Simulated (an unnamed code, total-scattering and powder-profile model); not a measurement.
## The PDF of TiB6

Space group Pm-3m (no. 221), a = 4.0539 Å.

```
site  atom    x    y       z
  1a    Ti    0    0       0
  6f     B  1/2  1/2  0.8020
```

The structure is made up (other elements in a known structure type) and was relaxed with DFT (PBE) in that symmetry; it need not be stable.

G(r) = 4πr[ρ(r) − ρ₀] is calculated in real space: each pair gives a Gaussian of variance (Ui + Uj)(1 − δ₂/r² + Qbroad²r²) and weight bi bj/⟨b⟩², damped by exp(−(Qdamp r)²/2) and cut at Qmax. Settings: neutron weights (absorption by B left out), Uiso Ti 0.0051, B 0.0097 Å², Qmax 25 Å⁻¹, Qdamp 0.017 Å⁻¹, Qbroad 0.017 Å⁻¹, δ₂ 1 Å², r up to 20.0 Å.

Q: Where are the maxima of G(r), and which pairs make the first ones?

| maximum (Å) | G (Å⁻²) | heaviest pairs near it |
| --- | --- | --- |
| 1.71 | 11.5 | B–B 1.605 to 1.731 Å, 5 per B on average |
| 2.44 | -1.4 | B–B 2.449 Å, 1 per B on average |
| 3.15 | 3.1 | B–B 3.083 Å, 8 per B on average |
| 4.04 | 5.9 | B–B 4.002 to 4.054 Å, 10 per B on average |

Weights bi bj/⟨b⟩² an atom pair: Ti–Ti 0.72, Ti–B -1.11, B–B 1.71.

Pairs of Ti with the other elements have negative weight and lower G where they fall. Further pairs under 3.3 Å, not among the heaviest above: Ti–B 2.977 Å, 24 per Ti.

Maxima of clear prominence from the shortest distance on, r in Å (G in Å⁻²): 1.71 (11.5), 2.44 (-1.4), 3.15 (3.1), 4.04 (5.9), 4.45 (1.6), 5.10 (7.2), 5.78 (8.0), 6.92 (6.9), 7.39 (0.2), 8.51 (9.0), 9.06 (4.9), 9.93 (5.9), 10.62 (5.6), 11.11 (-3.1), 11.55 (-1.3), 12.15 (6.7), 12.80 (5.6), 13.46 (12.3), 14.08 (6.5), 15.08 (5.6), 15.62 (2.6), 16.58 (9.5), 17.18 (9.8), 18.06 (4.0), 18.85 (1.4), 19.42 (0.4).

```text
 1.00  -1.32   1.20  -1.57   1.40  -1.09   1.60   7.34
 1.80   8.21   2.00  -1.91   2.20  -2.64   2.40  -1.45
 2.60  -2.55   2.80  -5.20   3.00  -3.20   3.20   2.24
 3.40  -3.83   3.60  -4.68   3.80  -2.50   4.00   5.55
 4.20   1.00   4.40   1.18   4.60  -0.60   4.80  -1.59
 5.00   4.65   5.20   4.83   5.40   0.80   5.60   2.50
 5.80   7.89   6.00   2.93   6.20  -3.87   6.40 -13.04
 6.60  -7.00   6.80   5.09   7.00   5.70   7.20  -1.58
 7.40   0.14   7.60  -4.32   7.80 -10.61   8.00  -5.47
 8.20   3.15   8.40   7.37   8.60   7.67   8.80  -0.06
 9.00   3.83   9.20  -0.23   9.40  -2.65   9.60   1.05
 9.80   3.78  10.00   5.24  10.20  -1.73  10.40  -4.85
10.60   5.50  10.80  -3.72  11.00  -5.06  11.20  -4.02
11.40  -3.63  11.60  -1.67  11.80  -4.94  12.00   1.97
12.20   6.03  12.40   0.32  12.60   0.76  12.80   5.56
13.00  -5.13  13.20  -4.54  13.40  10.89  13.60   5.84
13.80  -1.61  14.00   5.13  14.20   3.34  14.40  -6.71
14.60  -7.71  14.80  -6.66  15.00   4.60  15.20   3.26
15.40  -3.87  15.60   2.50  15.80  -2.76  16.00  -8.81
16.20  -8.59  16.40   4.82  16.60   9.50  16.80   3.28
17.00   0.66  17.20   9.69  17.40  -4.21  17.60  -3.14
17.80   3.27  18.00   3.82  18.20   1.71  18.40  -4.28
18.60  -2.25  18.80   1.17  19.00  -0.44  19.20  -3.96
19.40   0.34  19.60  -4.08  19.80  -6.85  20.00  -5.18
```
(pairs of r in Å and G in Å⁻²)

Run time: 1.8 s on 4 threads of AMD EPYC 9B45 (Zen 5), shared host (unnamed code, cell relaxation, PBE, TiB6, 7 atoms, k-mesh 6×6×6, cutoff 420 eV).

[Logs are printed without paths, hosts, clocks, repeated set-up lines and the standing remarks that a program may print on its own settings, such as how far it seeks lower states.]

[A formula made up here can match a known compound.]
